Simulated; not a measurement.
# Decaying states in the gap of KCaIF2

Wanted: the relaxed cell of KCaIF2, its band edges and its decay constants. It is built by putting I for part of the F in the KCaF3 structure of space group Pm-3m, with the volume rescaled by atomic radii. The parent structure comes from the Materials Project.

Main program and level: unnamed code; LDA DFT, plane waves, PAW files, in the first sound run; inputs show where later runs differ.

This is a report of a sequence of runs, with most program output left out.

The structure was built from a prototype and need not be the compound's stable phase.

### 1. The starting structure

It takes space group P4/mmm (No. 123, tetragonal). Conventional cell: a = 4.797 Å, b = 4.797 Å, c = 4.797 Å, α = 90.00°, β = 90.00°, γ = 90.00°. K has 4 I at 3.39 Å and 8 F at 3.39 Å nearest. Nearest to Ca lie 4 F at 2.40 Å and 2 I at 2.40 Å. I has 2 Ca at 2.40 Å and 4 K at 3.39 Å nearest. Nearest to F lie 2 Ca at 2.40 Å and 4 K at 3.39 Å. It derives from KCaF3. I for part of the F in the KCaF3 structure of space group Pm-3m. Farther neighbours and most contacts between anions are not listed.

### 2. Cell and atoms at rest

The substituted atoms don't fit the parent's cell, so cell and atoms relax together. A small smearing keeps the run stable in case the gap closes on the way.

Contents of input.yaml:

```yaml
crystal:
  lattice:
    - [4.797229459, 0.0, 0.0]
    - [0.0, 4.797229459, 0.0]
    - [0.0, 0.0, 4.797229459]
  atoms:
    - { symbol: K, position: [0.5, 0.5, 0.5] }
    - { symbol: Ca, position: [0.0, 0.0, 0.0] }
    - { symbol: I, position: [0.0, 0.5, 0.0] }
    - { symbol: F, position: [0.0, 0.0, 0.5] }
    - { symbol: F, position: [0.5, 0.0, 0.0] }
kpoints:
  mp_grid: { grid: [4, 4, 4] }
scf:
  occupations: { method: gaussian, width: 0.03 }
hamiltonian:
  xc: lda
output:
  forces: true
  stress: true
relax:
  f_tol: 0.02
  max_steps: 60
  cell: {}
```

Started as:

```
$ dft run input.yaml --threads 2 --pin off --max-ram 4096MiB --backend cpu --events-out ev --progress --plain --runs-dir out
```

Run time: 21 s. Hardware: 2 threads of Intel Xeon Platinum 8375C at 2.90GHz (Ice Lake), shared host; peak memory 0.47 GiB; 40 s of CPU time.

Step by step:

```
step  energy less that of the first step (eV)  largest force component (eV/Å)  pressure (GPa)  volume (Å³)
   1                                   0.0000                          0.0000           10.43       110.40
   2                                  -1.2265                          0.0000            5.29       114.00
   3                                  -2.0787                          0.0000            2.60       114.50
   4                                  -2.5829                          0.0000            1.82       112.75
   5                                  -2.7028                          0.0000           -0.79       116.83
   6                                  -2.7242                          0.0000            0.52       113.75
   7                                  -2.7243                          0.0000           -0.02       114.82
  8*                                  -2.9259                          0.0000            1.87       114.82
   9                                  -2.9943                          0.0000            0.71       118.50
  10                                  -2.9920                          0.0000           -0.52       123.57
  11                                  -3.0036                          0.0000           -0.04       121.63
  12                                  -3.0042                          0.0000            0.00       121.46
 13*                                  -3.0273                          0.0000            0.11       121.46
  14                                  -3.0272                          0.0000            0.02       122.04
  15                                  -3.0270                          0.0000            0.00       122.15
 16*                                  -3.0283                          0.0000            0.01       122.15
```

Relaxation steps marked * repeat the geometry before them on a plane-wave basis chosen anew for their cell, so energy and pressure can jump there.

Forces are held to the 16 operations that the run works with; a distortion that breaks them can't arise in this run.

```
     cell as run  before  after   change
           a (Å)   4.797  4.460   -7.0 %
           b (Å)   4.797  6.140  +28.0 %
           c (Å)   4.797  4.460   -7.0 %
volume (Å³/atom)   22.08  24.43  +10.6 %
```

Final coordinates:

```xyz
5
Lattice="4.4602 0.0000 0.0000 0.0000 6.1400 0.0000 0.0000 0.0000 4.4602" Properties=species:S:1:pos:R:3 pbc="T T T"
K     2.2301    3.0700    2.2301
Ca    0.0000    0.0000    0.0000
I     0.0000    3.0700    0.0000
F     0.0000    0.0000    2.2301
F     2.2301    0.0000    0.0000
```

This step gave:

```
free energy  : -12220.2107 eV
Fermi energy : 5.138 eV
pressure     : 0.005875 GPa
```

The largest force component on a free atom ends at 8.8e-30 eV/Å.

### 3. Band edges

The energy window and the wavevectors of the next steps follow from the band edges, so these are searched first, off the mesh as well.

Contents of input.yaml:

```yaml
crystal:
  lattice:
    - [4.4602492338, 0.0, 0.0]
    - [0.0, 6.1400232628, 0.0]
    - [0.0, 0.0, 4.4602492338]
  atoms:
    - { symbol: K, position: [0.5, 0.5, 0.5] }
    - { symbol: Ca, position: [0.0, 0.0, 0.0] }
    - { symbol: I, position: [0.0, 0.5, 0.0] }
    - { symbol: F, position: [0.0, 0.0, 0.5] }
    - { symbol: F, position: [0.5, 0.0, 0.0] }
kpoints:
  mp_grid: { grid: [6, 6, 6] }
  band_path: { path: [VBM, CBM], npoints: 30 }
scf:
  occupations: { method: fixed }
hamiltonian:
  xc: lda
output:
  eigenvalues: true
  write_potential: true
  write_density: true
  volumetric_format: npy
  elf: true
```

It took 6.7 s on 2 threads; peak memory 0.49 GiB.

This step gave:

```yaml
free_energy: -12220.2121 eV
fermi_energy: 2.780 eV
gap_on_the_k_mesh: 4.715 eV
gap_on_path: 4.715 eV, by band count; negative where bands overlap
direct_gap_on_path: 4.715 eV
edge_places_on_path: 0, 0 1/A along the path
```

Levels at VBM (eV): -2.08, -1.64, -1.64, -1.29, -1.04, -1.04, -0.31, 0.00, 0.00, 4.71, 5.15, 6.21, 6.23, 6.23.

Valence density in the bc plane at fractional x = 0.000, with atoms of Ca and I and F within 0.2 Å of it. It is the smooth field of the valence electrons, not physical close to the nuclei.

Ten steps, logarithmic in the rise over the least value, from '_' (0 e/Å³) to '@' (17 e/Å³), each cell a mean:
```
##**==....::==##@@@@**--....::++##
++==::____..--==**++==::..__..--++
::::______..::::----::..______..::
--::..______..........________..--
##++::______________________..--**
@@##--..____________________::++%%
%%**--______________________..==##
++--..__________....________..::==
::..________..::::::....______..::
==--..____..::--====--::..____::--
**++--....::--**%%##++--......==**
%%##==....::==%%@@@@**--::..::++##
```
Columns run along b (6.1 Å), rows up along c (4.5 Å). Atoms in or near the plane, at fractional coordinates: Ca at (0.00, 0.00), I at (0.50, 0.00), F at (0.00, 0.50).

Electrostatic potential energy in the bc plane at fractional x = 0.000, with atoms of Ca and I and F within 0.2 Å of it. With pseudopotentials it is smooth inside the atoms' cores, unlike the true potential.

Values in eV, 7 rows by 16 columns, each cell a mean:
```
-37 -28  -7   3   5  -3 -12  -2   2  -8 -10   2   5   0 -17 -35
 -3   1   5   7   7   6   1  -5  -6  -3   4   7   7   6   3  -1
-19  -4   9  10   9   9   8   7   7   8   8   9   9   9   5 -13
-40 -23   8  10  10   9   9   8   8   8   9   9  10  10  -3 -35
 -6   3   8   9   9   8   7   6   6   6   8   9   9   9   7  -2
-13  -6   2   6   7   4  -5 -10 -10  -8   0   6   7   4  -1 -10
-41 -35 -10   2   4  -6 -12   4   8  -4 -12   1   4  -2 -23 -40
```
Columns run along b (6.1 Å; values clipped at the 3rd and 97th percentile), rows up along c (4.5 Å). Atoms in or near the plane, at fractional coordinates: Ca at (0.00, 0.00), I at (0.50, 0.00), F at (0.00, 0.50).

ELF in the bc plane at fractional x = 0.000, with atoms of Ca and I and F within 0.2 Å of it. It is the smooth field of the valence electrons, not physical close to the nuclei.

Values, 7 rows by 16 columns, each cell a mean:
```
0.82 0.80 0.45 0.10 0.55 0.72 0.59 0.38 0.33 0.48 0.67 0.72 0.27 0.18 0.69 0.82
0.33 0.23 0.08 0.05 0.31 0.66 0.73 0.71 0.70 0.72 0.72 0.53 0.13 0.04 0.15 0.29
0.73 0.70 0.48 0.13 0.05 0.19 0.37 0.46 0.47 0.43 0.29 0.10 0.05 0.28 0.62 0.73
0.59 0.79 0.66 0.24 0.03 0.03 0.07 0.09 0.10 0.08 0.05 0.02 0.09 0.46 0.77 0.71
0.60 0.53 0.32 0.08 0.09 0.34 0.56 0.64 0.65 0.61 0.47 0.20 0.05 0.17 0.44 0.58
0.49 0.38 0.13 0.06 0.42 0.72 0.70 0.64 0.62 0.67 0.73 0.63 0.19 0.05 0.26 0.45
0.79 0.84 0.56 0.12 0.56 0.71 0.54 0.31 0.33 0.39 0.64 0.72 0.28 0.24 0.78 0.82
```
Columns run along b (6.1 Å), rows up along c (4.5 Å). Atoms in or near the plane, at fractional coordinates: Ca at (0.00, 0.00), I at (0.50, 0.00), F at (0.00, 0.50).

The searched edges give 4.72 eV, as on the mesh.

### 4. Decaying states in the gap, plane (110), k-mesh 8×4×8

This step: LDA DFT, plane waves, PAW files; complex bands by layer matching along the plane's normal.

The same crystal is laid in a cell whose first two vectors span the (110) plane (indices of the standard conventional cell, whose axes can be ordered otherwise than in the bulk input). At fixed energy and wavevector in the plane the solver finds all kz, real and complex. A few wavevectors are listed, (0, 0) and (0.5, 0) in units of the plane's reciprocal vectors; the slowest state needn't be among them.

Contents of input.yaml:

```yaml
crystal:
  lattice:
    - [6.307744958, 0.0, 0.0]
    - [0.0, 6.140023263, 0.0]
    - [3.153872479, 0.0, 3.153872479]
  atoms:
    - { symbol: K, position: [0.5, 0.5, 0.0] }
    - { symbol: Ca, position: [0.0, 0.0, 0.0] }
    - { symbol: I, position: [0.0, 0.5, 0.0] }
    - { symbol: F, position: [0.5, 0.0, 0.5] }
    - { symbol: F, position: [0.0, 0.0, 0.5] }
kpoints:
  mp_grid: { grid: [8, 4, 8] }
scf:
  occupations: { method: fixed }
hamiltonian:
  xc: lda
output:
  eigenvalues: true
  transmission:
    leads: [[0, 0]]
    kpoints: [[0.0, 0.0], [0.5, 0.0]]
    e_range: [-1.0, 5.72]
    de: 0.13
```

Run time: 55 s. Hardware: 2 threads; peak memory 1 GiB.

This step gave:

```yaml
level_to_which_the_leads_are_filled: 2.357 eV from the Fermi level
decay_constant_at_the_filling_level_zone_centre: 0.3087 Å⁻¹
decay_constant_at_the_filling_level_slowest_listed_point: 0.3087 Å⁻¹
```

K parallel (0, 0); values up to 1.5 1/Å, a degenerate pair printed once or twice; energies at which all values exceed this have no row. Im kz of the slowest decaying states against energy, zero at the highest filled level on the SCF mesh:

```
energy (eV)  decay 1 (Å⁻¹)  decay 2 (Å⁻¹)  decay 3 (Å⁻¹)  decay 4 (Å⁻¹)
      -1.00          0.107          0.218          0.357          0.399
      -0.74          0.165          0.261          0.270          0.410
      -0.48          0.267          0.351          0.394          0.492
      -0.22          0.308          0.319          0.407          0.523
       0.04         0.0636          0.106          0.353          0.449
       0.30          0.164          0.266          0.377          0.482
       0.56          0.212          0.335          0.396          0.507
       0.82          0.244          0.376          0.410          0.527
       1.08          0.266          0.402          0.420          0.543
       1.34          0.282          0.418          0.428          0.555
       1.60          0.294          0.427          0.433          0.563
       1.86          0.302          0.430          0.437          0.568
       2.12          0.307          0.428          0.438          0.570
       2.51          0.309          0.419          0.438          0.567
       2.77          0.306          0.409          0.436          0.561
       3.03          0.301          0.395          0.432          0.552
       3.29          0.293          0.378          0.427          0.538
       3.55          0.281          0.357          0.421          0.521
       3.81          0.263          0.333          0.413          0.498
       4.07          0.237          0.304          0.403          0.472
       4.33          0.196          0.268          0.392          0.440
       4.59          0.120          0.225          0.380          0.406
       4.85          0.166          0.365          0.370          0.475
       5.11         0.0589          0.333          0.347          0.432
       5.37          0.295          0.327          0.380          0.476
       5.63          0.253          0.303          0.311          0.417
```

K parallel (0.5, 0); values up to 1.5 1/Å, a degenerate pair printed once or twice; energies at which all values exceed this have no row. The Im kz of the slowest decaying states by energy, zero at the highest filled level on the SCF mesh:

```
energy (eV)  decay 1 (Å⁻¹)  decay 2 (Å⁻¹)  decay 3 (Å⁻¹)  decay 4 (Å⁻¹)
     -1.000         0.0305          0.421          0.441          0.651
     -0.480         0.0442          0.378          0.482           1.04
      0.040          0.449          0.533          0.578          0.871
      0.560          0.448          0.625          0.648          0.934
      0.950          0.457          0.661          0.685          0.827
      1.470          0.468          0.687          0.721          0.793
      1.990          0.475          0.697          0.748          0.768
      2.510          0.478          0.691          0.699          0.742
      3.030          0.479          0.651          0.711          0.713
      3.550          0.479          0.613          0.674          0.697
      3.940          0.481          0.575          0.642          0.671
      4.460          0.498          0.590          0.612          0.799
      4.980          0.452          0.524          0.530          0.793
      5.500          0.375          0.419          0.431          0.779
```

At the listed wavevectors the last open channel is at -0.09 eV and the next at +4.72 eV on the grid. At +2.38 eV, the grid energy nearest the filling level (the middle of the gap on the SCF mesh), the slowest state at the listed wavevectors decays with κ = 0.309 Å⁻¹, its amplitude falling by e over 3.2 Å. Through 1 nm of this crystal that state's transmission falls by exp(−2 × 0.309 Å⁻¹ × 10 Å) = 0.0021.

### 5. Decay over the two-dimensional zone

The listed points could miss the slowest state, so one energy near mid-gap is solved on a mesh of 8×8.

input.yaml: that of step 4 with these lines changed.

```diff
@@ -19,6 +19,2 @@
   eigenvalues: true
-  transmission:
-    leads: [[0, 0]]
-    kpoints: [[0.0, 0.0], [0.5, 0.0]]
-    e_range: [-1.0, 5.72]
-    de: 0.13
+  transmission: { leads: [[0, 0]], kmesh: [8, 8], e_range: [2.36, 2.37], de: 0.05 }
```

Elapsed: 37 s, on 2 threads; peak memory 1 GiB; 73 s of CPU time.

Numbers from this step:

* least decay constant on the mesh: 0.3086 Å⁻¹

Slowest decay constant (1/Å; 0 where a channel is open) over k1 and k2. At 2.3600 eV from the Fermi level.

Ten even steps from '0' (0.309) to '9' (0.478):
```
88621268
98720278
99720279
99620269
99720279
98720278
88621268
88621268
```
Columns: k1 (b1) from -0.5 to 0.375; rows upwards: k2 (b2) from -0.5 to 0.375.

The least value on the mesh is 0.309 Å⁻¹ at +2.36 eV. At that energy the listed points give about 0.309 Å⁻¹ by interpolation, so the mesh holds no clearly slower state.

### 6. Decaying states in the gap, plane (100), k-mesh 6×4×6

The same for the (100) plane, at (0, 0) and (0.5, 0), to see how the decay depends on direction.

Contents of input.yaml:

```yaml
crystal:
  lattice:
    - [4.460249234, 0.0, 0.0]
    - [0.0, 6.140023263, 0.0]
    - [0.0, 0.0, 4.460249234]
  atoms:
    - { symbol: K, position: [0.5, 0.5, 0.5] }
    - { symbol: Ca, position: [0.0, 0.0, 0.0] }
    - { symbol: I, position: [0.0, 0.5, 0.0] }
    - { symbol: F, position: [0.0, 0.0, 0.5] }
    - { symbol: F, position: [0.5, 0.0, 0.0] }
kpoints:
  mp_grid: { grid: [6, 4, 6] }
scf:
  occupations: { method: fixed }
hamiltonian:
  xc: lda
output:
  eigenvalues: true
  transmission:
    leads: [[0, 0]]
    kpoints: [[0.0, 0.0], [0.5, 0.0]]
    e_range: [-1.0, 5.72]
    de: 0.11
```

Elapsed: 38 s, on 2 threads; peak memory 0.8 GiB; 56 s of CPU time.

This step gave:

```yaml
free_energy: -12220.2120 eV
decay_constant_at_the_filling_level_zone_centre: 0.2953 Å⁻¹
decay_constant_at_the_filling_level_slowest_listed_point: 0.2953 Å⁻¹
```

K parallel (0, 0); values up to 1.5 1/Å, a degenerate pair printed once or twice; energies at which all values exceed this have no row. Table of Im kz of the slowest decaying states by energy, zero at the highest filled level on the SCF mesh:

```
energy (eV)  decay 1 (Å⁻¹)  decay 2 (Å⁻¹)  decay 3 (Å⁻¹)  decay 4 (Å⁻¹)
      -1.00          0.115          0.186          0.487          0.545
      -0.78          0.249          0.391          0.420          0.627
      -0.45         0.0443         0.0898          0.331          0.568
      -0.23          0.277          0.366          0.626          0.732
      -0.01          0.393          0.443          0.669          0.754
       0.10         0.0945          0.195          0.405          0.486
       0.32          0.162          0.322          0.425          0.546
       0.65          0.217          0.417          0.449          0.604
       0.87          0.241          0.457          0.462          0.631
       1.20          0.266          0.478          0.498          0.660
       1.42          0.277          0.487          0.518          0.674
       1.64          0.286          0.494          0.533          0.686
       1.97          0.293          0.502          0.550          0.698
       2.19          0.295          0.505          0.557          0.680
       2.52          0.294          0.508          0.564          0.648
       2.74          0.291          0.507          0.567          0.625
       3.07          0.283          0.500          0.567          0.591
       3.29          0.274          0.489          0.565          0.570
       3.51          0.263          0.471          0.552          0.562
       3.84          0.240          0.428          0.532          0.554
       4.06          0.220          0.388          0.520          0.547
       4.39          0.172          0.313          0.498          0.534
       4.61          0.108          0.251          0.479          0.524
       4.94          0.143          0.439          0.506          0.583
       5.16          0.404          0.491          0.567          0.596
       5.49          0.336          0.466          0.546          0.552
       5.71          0.278          0.447          0.503          0.510
```

K parallel (0.5, 0); values up to 1.5 1/Å, a degenerate pair printed once or twice; energies at which all values exceed this have no row. The Im kz of the slowest decaying states by energy, zero at the highest filled level on the SCF mesh:

```
energy (eV)  decay 1 (Å⁻¹)  decay 2 (Å⁻¹)  decay 3 (Å⁻¹)  decay 4 (Å⁻¹)
     -1.000          0.286          0.286          0.463          0.741
     -0.450          0.294          0.399          0.448          0.782
     -0.010          0.322          0.380          0.462          0.510
      0.540          0.408          0.442          0.515          0.644
      0.980          0.442          0.471          0.541          0.697
      1.530          0.466          0.493          0.559          0.735
      1.970          0.477          0.501          0.566          0.752
      2.520          0.480          0.503          0.569          0.759
      2.960          0.476          0.498          0.569          0.731
      3.510          0.463          0.485          0.565          0.687
      3.950          0.445          0.468          0.561          0.644
      4.500          0.414          0.439          0.552          0.578
      5.050          0.371          0.398          0.489          0.540
      5.490          0.320          0.354          0.386          0.527
```

At the listed wavevectors the last open channel is at -0.01 eV and the next at +4.72 eV on the grid. At +2.41 eV, the grid energy nearest the filling level (the middle of the gap on the SCF mesh), the slowest state at the listed wavevectors decays with κ = 0.295 Å⁻¹, its amplitude falling by e over 3.4 Å; the first such run, plane (110), gave 0.309 Å⁻¹.

### 7. Outcome

- band gap: 4.71 eV
- least decay constant at mid-gap, normal to (110): 0.309 Å⁻¹
- least decay constant at mid-gap, normal to (100): 0.295 Å⁻¹
- least decay constant on a mesh, normal to (110): 0.309 Å⁻¹

**Reading.** With LDA, the slowest decay at the wavevectors tried is κ = 0.295 Å⁻¹, normal to (100). Through such a film the transmission near mid-gap falls as exp(−2κd), a factor of ten every 3.9 Å. The directions tried decay at nearly the same rate. A free electron under a barrier of half the gap would need a mass of 0.14 mₑ to decay at this rate. The compound is made up by substitution; its stability against other phases and against distortions of the cell's symmetry was not tested. A semilocal functional narrows gaps, while spin-orbit coupling, left out here, narrows them in compounds of heavy elements, so the error in κ can go either way.

[Logs are printed without paths, hosts, clocks, repeated set-up lines and the standing remarks that a program may print on its own settings, such as how far it seeks lower states.]

[Hosts, paths, dates, database ids (printed as entryN), source tags and the programs' standing remarks are cut or masked in the printed files.]

[New means built here by substitution; the compound itself may be known and measured.]
